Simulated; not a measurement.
## Simulated STM of Cu(100)-c(2x2)-F, top site

Wanted: filled- and empty-state images of Cu(100)-c(2x2)-F, top site.

Main program and level: unnamed code; plane-wave DFT, PBE-D3(BJ), built-in PAW, in the first sound run; inputs show where later runs differ.

**1. The structure**

The cell holds 9 atoms: 8 Cu and 1 F. Its edges and angles: a = 3.610 Å, b = 3.610 Å, c = 24.342 Å, α = 90.0°, β = 90.0°, γ = 90.0°. Vacuum lies along c.

**2. Relaxation**

The structure is relaxed first, because levels and dipoles at a surface follow the positions of the outer atoms.

Input file input.yaml:

```yaml
crystal:
  lattice:
    - [3.61, 0.0, 0.0]
    - [0.0, 3.61, 0.0]
    - [0.0, 0.0, 24.3424293761]
  atoms:
    - { symbol: Cu, position: [0.0, 0.5, 0.3491845398] }
    - { symbol: Cu, position: [0.5, 0.0, 0.3491845398] }
    - { symbol: Cu, position: [0.0, 0.0, 0.4233349039] }
    - { symbol: Cu, position: [0.5, 0.5, 0.4233349039] }
    - { symbol: Cu, position: [0.0, 0.5, 0.4974852679] }
    - { symbol: Cu, position: [0.5, 0.0, 0.4974852679] }
    - { symbol: Cu, position: [0.0, 0.0, 0.571635632] }
    - { symbol: Cu, position: [0.5, 0.5, 0.571635632] }
    - { symbol: F, position: [0.0, 0.0, 0.6508154602] }
kpoints:
  mp_grid: { grid: [8, 8, 1] }
hamiltonian:
  xc: pbe
  dispersion: d3bj
scf:
  occupations: { method: fermi_dirac, width: 0.1 }
  convergence: { dr2_threshold: 1.0e-08 }
efield:
  axis: 3
  dipole_correction: true
  ramp_position: 0.97
  ramp_width: 0.06
relax:
  f_tol: 0.015
  max_steps: 90
  constraints: [{ sites: [0, 1, 2, 3] }]
output:
  write_potential: true
  write_density: true
  volumetric_format: npy
```

Command:

```bash
dft run input.yaml --threads 4 --pin off --max-ram 6144MiB --backend cpu --events-out ev --progress --plain --runs-dir out
```

Numbers of over 12 decimals in the logs are rounded to 6 here.

The log of the run:

```text
Engine: dft, x86_64-unknown-linux-gnu
Pseudopotentials: kind: paw
Pseudopotential: Cu, paw, valence charge 19, recommended cutoff 420 eV (normal), Cu.paw
Pseudopotential: F, paw, valence charge 7, recommended cutoff 420 eV (normal), F.paw
Functional definition: PBE
  parameter kappa = 0.804
  parameter beta = 0.066725
  exchange = pbe_x(kappa = kappa, mu = beta*pi^2/3)
  correlation = pbe_c(beta = beta)
Crystal: 9 atoms, lattice volume = 317.233 Å³
Basis set: ecut = 420 eV, 6153 PW (Γ), exchange–correlation on 50×50×360 points (8 copies of the dense FFT grid, shifted against one another)
Bands: 96, of which v1, the nominal top of the filled ones, is band 80 counted from 1 (79 counted from 0)
Symmetry: 8 space group operations
Space group: P4mm (ITA 99), of the structure as read, at distance tolerance 6.8e-5 Å
k-points: 15 of 64
Non-local potential: Cu, projectors of the file, l = 0: 3, l = 1: 2, l = 2: 3, l = 3: 1
Non-local potential: F, projectors of the file, l = 0: 2, l = 1: 2, l = 2: 1
PAW form: soft (Blöchl's): semilocal exchange-correlation on the pseudo side does not see the compensation charge
PAW one-centre angular grid: Cu, 590 points (default); XC on 64 Gauss nodes
PAW one-centre angular grid: F, 110 points (default); XC on 64 Gauss nodes
Initial density: superposition of atomic densities (neutral atoms: chi_scale 0, normalization atom), corrected by the library's trained network
Initial wavefunctions: pseudopotential atomic-orbital guess
Functional: x = pbe(κ = 0.804, μ = 0.219515), c = pbe(β = 0.066725)
SCF iter   1: F=—  HF=-53810.201550 eV  |F-HF|=—  |Δ(HF+E_count)|=         —  Δρ=1.60e-2  dr2=4.67e0  ethr=1.77e-3  p=-0.387 e·Å  D=-2.20e-1 V/Å  ΔV_dip=5.37 eV  dr2_dipole=1.91e0  V_vac-E_F(+/−)=9.48/4.11 eV  ⟨swp⟩=9.6  Hψ=7254  notcnv=0  defer=45
efield: sawtooth ramp at fractional position 0.9700 (set: `efield.ramp_position`, or a place that a band, a saddle search or an elastic batch's reference lends), width 0.0600; the density the first Hamiltonian is built on has a dipole p = -0.387 e·Å; the dipole correction subtracts the counter field D = -2.20e-1 V/Å, which shifts the + side's vacuum level by +5.37 eV against the − side's; the planar-averaged density in the ramp window peaks in size at 3.1e-5 e/Å³
preconditioner: auto → LDOS  [metal: Δε(μ)=0.020 eV  Ē_g=8.847 eV  σ=0.100 eV  W_gap=0.05  n_scr=70 (ndim 8)  ℏωp=20.3 eV  f_vac=0.625  D(μ)=3.90/eV (n_scr^D=10)  β→1.0]
SCF iter   2: F=—  HF=-53810.054196 eV  |F-HF|=—  |Δ(HF+E_count)|=   1.47e-1  Δρ=5.70e-3  dr2=1.99e-1  ethr=1.77e-3  p=-0.343 e·Å  D=-1.96e-1 V/Å  ΔV_dip=4.77 eV  dr2_dipole=5.82e-2  V_vac-E_F(+/−)=9.21/4.45 eV  ⟨swp⟩=2.6  Hψ=1773  notcnv=0  defer=107
SCF iter   3: F=—  HF=-53810.062288 eV  |F-HF|=—  |Δ(HF+E_count)|=   8.09e-3  Δρ=6.76e-3  dr2=1.37e-1  ethr=1.25e-4  p=-0.335 e·Å  D=-1.91e-1 V/Å  ΔV_dip=4.66 eV  dr2_dipole=2.29e-2  V_vac-E_F(+/−)=9.14/4.48 eV  ⟨swp⟩=2.2  Hψ=2144  notcnv=0  defer=111
SCF iter   4: F=—  HF=-53810.046039 eV  |F-HF|=—  |Δ(HF+E_count)|=   1.62e-2  Δρ=2.08e-3  dr2=1.42e-2  ethr=8.60e-5  p=-0.329 e·Å  D=-1.88e-1 V/Å  ΔV_dip=4.57 eV  dr2_dipole=2.27e-3  V_vac-E_F(+/−)=9.05/4.48 eV  ⟨swp⟩=2.4  Hψ=2437  notcnv=0  defer=101
SCF iter   5: F=—  HF=-53810.044939 eV  |F-HF|=—  |Δ(HF+E_count)|=   1.10e-3  Δρ=9.42e-4  dr2=2.21e-3  ethr=8.94e-6  p=-0.324 e·Å  D=-1.85e-1 V/Å  ΔV_dip=4.50 eV  dr2_dipole=5.68e-8  V_vac-E_F(+/−)=9.01/4.50 eV  ⟨swp⟩=3.0  Hψ=2449  notcnv=0  defer=101
SCF iter   6: F=—  HF=-53810.044839 eV  |F-HF|=—  |Δ(HF+E_count)|=   9.96e-5  Δρ=3.81e-4  dr2=4.58e-4  ethr=1.39e-6  p=-0.323 e·Å  D=-1.84e-1 V/Å  ΔV_dip=4.48 eV  dr2_dipole=2.21e-5  V_vac-E_F(+/−)=8.98/4.50 eV  ⟨swp⟩=2.0  Hψ=2034  notcnv=0  defer=101
SCF iter   7: F=—  HF=-53810.044834 eV  |F-HF|=—  |Δ(HF+E_count)|=   5.28e-6  Δρ=1.68e-4  dr2=1.03e-4  ethr=2.88e-7  p=-0.322 e·Å  D=-1.84e-1 V/Å  ΔV_dip=4.48 eV  dr2_dipole=1.07e-5  V_vac-E_F(+/−)=8.98/4.50 eV  ⟨swp⟩=2.1  Hψ=1938  notcnv=0  defer=101
SCF iter   8: F=—  HF=-53810.044855 eV  |F-HF|=—  |Δ(HF+E_count)|=   2.13e-5  Δρ=1.25e-4  dr2=4.13e-5  ethr=6.47e-8  p=-0.322 e·Å  D=-1.84e-1 V/Å  ΔV_dip=4.48 eV  dr2_dipole=6.86e-7  V_vac-E_F(+/−)=8.97/4.50 eV  ⟨swp⟩=2.2  Hψ=2123  notcnv=0  defer=101
SCF iter   9: F=—  HF=-53810.044847 eV  |F-HF|=—  |Δ(HF+E_count)|=   7.81e-6  Δρ=3.94e-5  dr2=5.94e-6  ethr=2.60e-8  p=-0.322 e·Å  D=-1.84e-1 V/Å  ΔV_dip=4.48 eV  dr2_dipole=4.40e-7  V_vac-E_F(+/−)=8.97/4.50 eV  ⟨swp⟩=2.1  Hψ=1852  notcnv=0  defer=101
SCF iter  10: F=—  HF=-53810.044628 eV  |F-HF|=—  |Δ(HF+E_count)|=   2.19e-4  Δρ=1.59e-5  dr2=6.62e-7  ethr=3.74e-9  p=-0.322 e·Å  D=-1.84e-1 V/Å  ΔV_dip=4.48 eV  dr2_dipole=1.07e-7  V_vac-E_F(+/−)=8.97/4.50 eV  ⟨swp⟩=2.0  Hψ=2104  notcnv=0  defer=102
SCF iter  11: F=—  HF=-53810.044630 eV  |F-HF|=—  |Δ(HF+E_count)|=   1.80e-6  Δρ=4.78e-6  dr2=4.18e-8  ethr=4.17e-10  p=-0.322 e·Å  D=-1.84e-1 V/Å  ΔV_dip=4.48 eV  dr2_dipole=1.74e-9  V_vac-E_F(+/−)=8.97/4.50 eV  ⟨swp⟩=2.1  Hψ=2075  notcnv=0  defer=102
SCF iter  12: F=—  HF=-53810.044630 eV  |F-HF|=—  |Δ(HF+E_count)|=   4.86e-7  Δρ=5.00e-6  dr2=5.74e-8  ethr=6.29e-12  p=-0.322 e·Å  D=-1.84e-1 V/Å  ΔV_dip=4.48 eV  dr2_dipole=3.12e-9  V_vac-E_F(+/−)=8.97/4.50 eV  ⟨swp⟩=10.8  Hψ=10992  notcnv=0
SCF iter  13: F=—  HF=-53810.044631 eV  |F-HF|=—  |Δ(HF+E_count)|=   1.44e-7  Δρ=2.62e-6  dr2=1.43e-8  ethr=2.63e-11  p=-0.322 e·Å  D=-1.84e-1 V/Å  ΔV_dip=4.48 eV  dr2_dipole=4.44e-12  V_vac-E_F(+/−)=8.97/4.50 eV  ⟨swp⟩=2.0  Hψ=1999  notcnv=0  defer=102
SCF iter  14: F=-53810.044631 eV  HF=-53810.044631 eV  |F-HF|=3.50e-8  |Δ(HF+E_count)|=   5.27e-8  Δρ=3.42e-7  dr2=3.11e-10  ethr=6.29e-12  p=-0.322 e·Å  D=-1.84e-1 V/Å  ΔV_dip=4.48 eV  dr2_dipole=1.48e-11  V_vac-E_F(+/−)=8.97/4.50 eV  ⟨swp⟩=9.1  Hψ=9337  notcnv=0
SCF 1 converged in 14 iterations: F = -53810.044631 eV  dr2 = 3.11e-10
  greatest PAW one-centre occupation: 1.000 electrons in one spin orbital (limit 2), on the Cu atom at site 7 (counted from 0), in its partial waves of l = 0
relax step   1: F+E_penalty+E_count = -53810.04463072 eV  Δ(F+E_penalty+E_count) = +0.000e0 eV  max|allowed force component| = 2.045e0 eV/Å  Δτ_max = 0.0000 Å  (14 SCF iters, accepted)
Initial density: handed on by an earlier stage of this run
Initial wavefunctions: those handed on with the density
iter 1 solved again at ethr=6.66e-5 eV; its pass at ethr=3.10e-3 eV (dr2=1.06e-1 eV) is discarded
[...]
SCF iter  11: F=—  HF=-53810.238427 eV  |F-HF|=—  |Δ(HF+E_count)|=   1.58e-7  Δρ=3.36e-6  dr2=2.79e-8  ethr=6.31e-11  p=-0.244 e·Å  D=-1.39e-1 V/Å  ΔV_dip=3.39 eV  dr2_dipole=2.13e-11  V_vac-E_F(+/−)=7.91/4.52 eV  ⟨swp⟩=2.0  Hψ=1991  notcnv=0  defer=111
SCF iter  12: F=-53810.238427 eV  HF=-53810.238427 eV  |F-HF|=3.77e-8  |Δ(HF+E_count)|=   8.95e-8  Δρ=1.39e-6  dr2=4.12e-9  ethr=6.29e-12  p=-0.244 e·Å  D=-1.39e-1 V/Å  ΔV_dip=3.39 eV  dr2_dipole=1.25e-12  V_vac-E_F(+/−)=7.91/4.52 eV  ⟨swp⟩=9.9  Hψ=10070  notcnv=0
SCF 3 converged in 12 iterations: F = -53810.238427 eV  dr2 = 4.12e-9
relax step   3: F+E_penalty+E_count = -53810.23842738 eV  Δ(F+E_penalty+E_count) = -4.207e-2 eV  max|allowed force component| = 3.696e-1 eV/Å  Δτ_max = 0.1425 Å  (12 SCF iters, accepted)
[...]
relax step   4: F+E_penalty+E_count = -53810.24097540 eV  Δ(F+E_penalty+E_count) = -2.548e-3 eV  max|allowed force component| = 6.531e-2 eV/Å  Δτ_max = 0.0323 Å  (10 SCF iters, accepted)
[...]
relax step   5: F+E_penalty+E_count = -53810.24173796 eV  Δ(F+E_penalty+E_count) = -7.626e-4 eV  max|allowed force component| = 2.012e-2 eV/Å  Δτ_max = 0.0126 Å  (9 SCF iters, accepted)
SCF iter   1: F=—  HF=-53810.241869 eV  |F-HF|=—  |Δ(HF+E_count)|=         —  Δρ=1.25e-4  dr2=2.33e-5  ethr=1.22e-7  p=-0.253 e·Å  D=-1.44e-1 V/Å  ΔV_dip=3.51 eV  dr2_dipole=6.83e-7  V_vac-E_F(+/−)=8.02/4.52 eV  ⟨swp⟩=3.1  Hψ=3073  notcnv=0  defer=109
efield: sawtooth ramp at fractional position 0.9700 (set: `efield.ramp_position`, or a place that a band, a saddle search or an elastic batch's reference lends), width 0.0600; the density the first Hamiltonian is built on has a dipole p = -0.253 e·Å; the dipole correction subtracts the counter field D = -1.44e-1 V/Å, which shifts the + side's vacuum level by +3.51 eV against the − side's; the planar-averaged density in the ramp window peaks in size at 2.2e-5 e/Å³
preconditioner: auto → LDOS  [metal: Δε(μ)=0.044 eV  Ē_g=9.038 eV  σ=0.100 eV  W_gap=0.11  n_scr=70 (ndim 8)  ℏωp=20.3 eV  f_vac=0.631  D(μ)=3.34/eV (n_scr^D=10)  β→1.0]
SCF iter   2: F=—  HF=-53810.241982 eV  |F-HF|=—  |Δ(HF+E_count)|=   1.13e-4  Δρ=1.07e-4  dr2=1.94e-5  ethr=1.46e-8  p=-0.253 e·Å  D=-1.44e-1 V/Å  ΔV_dip=3.51 eV  dr2_dipole=2.89e-9  V_vac-E_F(+/−)=8.03/4.52 eV  ⟨swp⟩=2.3  Hψ=2891  notcnv=0  defer=109
SCF iter   3: F=—  HF=-53810.241985 eV  |F-HF|=—  |Δ(HF+E_count)|=   3.11e-6  Δρ=1.22e-4  dr2=3.06e-5  ethr=1.22e-8  p=-0.253 e·Å  D=-1.44e-1 V/Å  ΔV_dip=3.51 eV  dr2_dipole=1.36e-6  V_vac-E_F(+/−)=8.03/4.52 eV  ⟨swp⟩=2.7  Hψ=2687  notcnv=0  defer=109
SCF iter   4: F=—  HF=-53810.241990 eV  |F-HF|=—  |Δ(HF+E_count)|=   5.48e-6  Δρ=5.52e-5  dr2=6.52e-6  ethr=1.22e-8  p=-0.253 e·Å  D=-1.44e-1 V/Å  ΔV_dip=3.51 eV  dr2_dipole=3.37e-7  V_vac-E_F(+/−)=8.03/4.52 eV  ⟨swp⟩=2.0  Hψ=1967  notcnv=0  defer=109
SCF iter   5: F=—  HF=-53810.241784 eV  |F-HF|=—  |Δ(HF+E_count)|=   2.06e-4  Δρ=1.60e-5  dr2=6.99e-7  ethr=4.10e-9  p=-0.253 e·Å  D=-1.44e-1 V/Å  ΔV_dip=3.51 eV  dr2_dipole=7.41e-8  V_vac-E_F(+/−)=8.03/4.52 eV  ⟨swp⟩=2.0  Hψ=2100  notcnv=0  defer=109
SCF iter   6: F=—  HF=-53810.241784 eV  |F-HF|=—  |Δ(HF+E_count)|=   5.63e-8  Δρ=3.68e-6  dr2=5.97e-8  ethr=4.40e-10  p=-0.253 e·Å  D=-1.44e-1 V/Å  ΔV_dip=3.51 eV  dr2_dipole=8.75e-9  V_vac-E_F(+/−)=8.03/4.52 eV  ⟨swp⟩=2.1  Hψ=2165  notcnv=0  defer=109
SCF iter   7: F=-53810.241784 eV  HF=-53810.241784 eV  |F-HF|=7.41e-8  |Δ(HF+E_count)|=   5.86e-8  Δρ=1.93e-6  dr2=6.93e-9  ethr=6.29e-12  p=-0.253 e·Å  D=-1.44e-1 V/Å  ΔV_dip=3.51 eV  dr2_dipole=1.63e-13  V_vac-E_F(+/−)=8.03/4.52 eV  ⟨swp⟩=8.5  Hψ=10826  notcnv=0
SCF 6 converged in 7 iterations: F = -53810.241784 eV  dr2 = 6.93e-9
relax step   6: F+E_penalty+E_count = -53810.24178393 eV  Δ(F+E_penalty+E_count) = -4.596e-5 eV  max|allowed force component| = 4.437e-3 eV/Å  Δτ_max = 0.0017 Å  (7 SCF iters, accepted)
NSCF: frozen V_eff on 15 k-points
the band table was solved once a step of the walk had ended and its energy, with any forces and stress, was formed, with the checks that follow a solve (7938 applications of the Hamiltonian). They found nothing against the state; the energy, forces and stress were not computed again (output.eigenvalues in the input reference)
WARN: The input density's exchange-correlation potential varies sharply where the density is thin. Do not read a vacuum level from v_tot or v_xc, or from such a field of the output density. On a cell that repeats whose density bears no net charge and no dipole along the vacuum's axis use v_es (v_loc + v_h of the components); under efield.dipole_correction with no amplitude use v_es + v_field, which holds any external [...]
SCF converged after 7 iterations
Free energy (F): -53810.241784 eV
Harris-Foulkes:  -53810.241784 eV  (|F-HF|=7.41e-8)
Internal energy: -53810.136462 eV  (E = F + TS)
E sigma→0 (E₀):  -53810.189123 eV
Entropy (-TS):   -0.105322 eV (-11.702 meV/atom)
Fermi energy:    0.826719 eV
Dipole field:    D = -0.144167 V/Å  (p = -0.252745 e·Å, saw-weighted, corrected)
Work function:   Φ+ = 8.0250 eV   Φ− = 4.5156 eV
Levels:          The Fermi level and band energies are counted from a zero that moves with the ramp; work functions are not
--- Per-component energies (eV) ---
  E_band       = -5325.186716
  E_kinetic    = 2601.172760
  E_local      = -374982.338085  (includes V_loc(G=0)·N_el)
  E_nonlocal   = 3206.293557
  E_hartree    = 184294.317467
  E_xc         = -790.347353
  E_vxc        = -1018.689871  (∫ρ·V_xc dr)
  E_paw        = -13514.980699  (= ΣΔE_a)
  E_vpaw       = -3702.126117  (= ΣTr[D̂ρ^β])
  E_aug_tail   = 0.004238  (compensation charges beyond the density's cutoff)
  E_efield     = 0.018219  (sawtooth field / dipole correction)
  E_vefield    = -18.135944  (∫n·V_field dr)
  E_ewald      = 145379.098085
  E_disp       = -3.374650  (pairwise vdW)
  E_smearing   = -0.105322  (= −TS)
  E_closure    = -0.000000  (closes the sum)
  Σ components = -53810.241784   (vs F -53810.241784, Δ=0.00e0)
--- Forces (eV/Å), atoms counted from 1 ---
  atom   1  Cu     0.00000000     0.00000000     0.28427097
  atom   2  Cu     0.00000000     0.00000000     0.28427097
  atom   3  Cu    -0.00000000     0.00000000    -0.29252597
  atom   4  Cu    -0.00000000     0.00000000    -0.27602991
  atom   5  Cu     0.00000000     0.00000000    -0.00149466
  atom   6  Cu     0.00000000     0.00000000    -0.00149466
  atom   7  Cu     0.00000000     0.00000000    -0.00349801
  atom   8  Cu    -0.00000000     0.00000000     0.00443655
  atom   9  F     -0.00000000     0.00000000     0.00205873
  max |Σ_I F_I| component: 5.98e-6 eV/Å
--- Band table (eV; the first three rows and the last of 15) ---
  k-point 0: bands = [... 76 lower, -0.2810, -0.2797, -0.0975, 1.2701, 3.2997, 3.2997, 3.6795, 5.2692, ... 12 higher]
  k-point 1: bands = [... 76 lower, -0.3990, -0.3816, 0.0233, 1.5651, 2.2258, 3.6918, 3.8818, 4.3620, ... 12 higher]
  k-point 2: bands = [... 76 lower, -0.5208, -0.4490, 0.3287, 0.6117, 2.1885, 2.4279, 4.4217, 4.6883, ... 12 higher]
  k-point 14: bands = [... 76 lower, 0.4748, 0.4748, 0.5424, 0.5882, 0.7410, 0.7469, 1.4471, 1.4471, ... 12 higher]
--- Relaxed structure (6 steps of the walk, 6 accepted, 0 SCFs on fresh bases) ---
  F+E_penalty+E_count = -53810.24178393 eV   max|allowed force component| = 4.437e-3 eV/Å
  atoms:
    - { symbol: Cu, position: [0.0, 0.5, 0.3491845398] }
    - { symbol: Cu, position: [0.5, 0.0, 0.3491845398] }
    - { symbol: Cu, position: [0.0, 0.0, 0.423335] }
    - { symbol: Cu, position: [0.5, 0.5, 0.423335] }
    - { symbol: Cu, position: [0, 0.5, 0.496357] }
    - { symbol: Cu, position: [0.5, 0.0, 0.496357] }
    - { symbol: Cu, position: [0, 0.0, 0.566553] }
    - { symbol: Cu, position: [0.5, 0.5, 0.571509] }
    - { symbol: F, position: [0, 0.0, 0.640182] }
```

Wall time 86 s (4 threads of Intel Xeon Platinum 8259CL at 2.50GHz (Skylake/Cascade Lake), shared host); peak memory 1.3 GiB; 5.2 min of CPU time.

This run has no spin polarisation although its electron count is odd.

Relaxation path:

```csv
step,energy less that of the first step (eV),largest force component (eV/Å)
1,0.0000,2.0454
2,-0.1517,1.1137
3,-0.1938,0.3696
4,-0.1963,0.0653
5,-0.1971,0.0201
6,-0.1972,0.0044
```

Forces are held to the 8 operations that the run works with; a distortion that breaks them can't arise in this run.

The atoms that moved most (Å):

```csv
atom,dx,dy,dz,length
F9,0.000,0.000,-0.259,0.259
Cu7,0.000,0.000,-0.124,0.124
Cu6,0.000,0.000,-0.027,0.027
Cu5,0.000,0.000,-0.027,0.027
```

Final coordinates:

```cif
data_structure
_symmetry_space_group_name_H-M 'P 1'
_symmetry_Int_Tables_number 1
_cell_length_a 3.6100
_cell_length_b 3.6100
_cell_length_c 24.3424
_cell_angle_alpha 90.000
_cell_angle_beta 90.000
_cell_angle_gamma 90.000
_cell_volume 317.23
loop_
_atom_site_label
_atom_site_type_symbol
_atom_site_fract_x
_atom_site_fract_y
_atom_site_fract_z
_atom_site_occupancy
Cu1 Cu 0.00000 0.50000 0.34918 1
Cu2 Cu 0.50000 0.00000 0.34918 1
Cu3 Cu 0.00000 0.00000 0.42333 1
Cu4 Cu 0.50000 0.50000 0.42333 1
Cu5 Cu 0.00000 0.50000 0.49636 1
Cu6 Cu 0.50000 0.00000 0.49636 1
Cu7 Cu 0.00000 0.00000 0.56655 1
Cu8 Cu 0.50000 0.50000 0.57151 1
F9 F 0.00000 0.00000 0.64018 1
```

Numbers from this step:

| Item | Value |
| --- | --- |
| energy at zero smearing | -53810.1891 eV |
| work function, upper face | 8.025 eV |
| work function, lower face | 4.516 eV |
| dipole along the normal | -0.2527 e·Å |
| step between the vacuum levels | 3.509 eV |

The relaxation took 6 steps and lowered the energy by 0.20 eV; the largest force on the free atoms ends at 0.0044 eV/Å.

The work function of the upper face is 8.03 eV.

(Part 1 of 3 ends here.)

[Logs are printed without paths, hosts, clocks, repeated set-up lines and the standing remarks that a program may print on its own settings, such as how far it seeks lower states.]

[Hosts, paths, dates, database ids (printed as entryN), source tags and the programs' standing remarks are cut or masked in the printed files.]
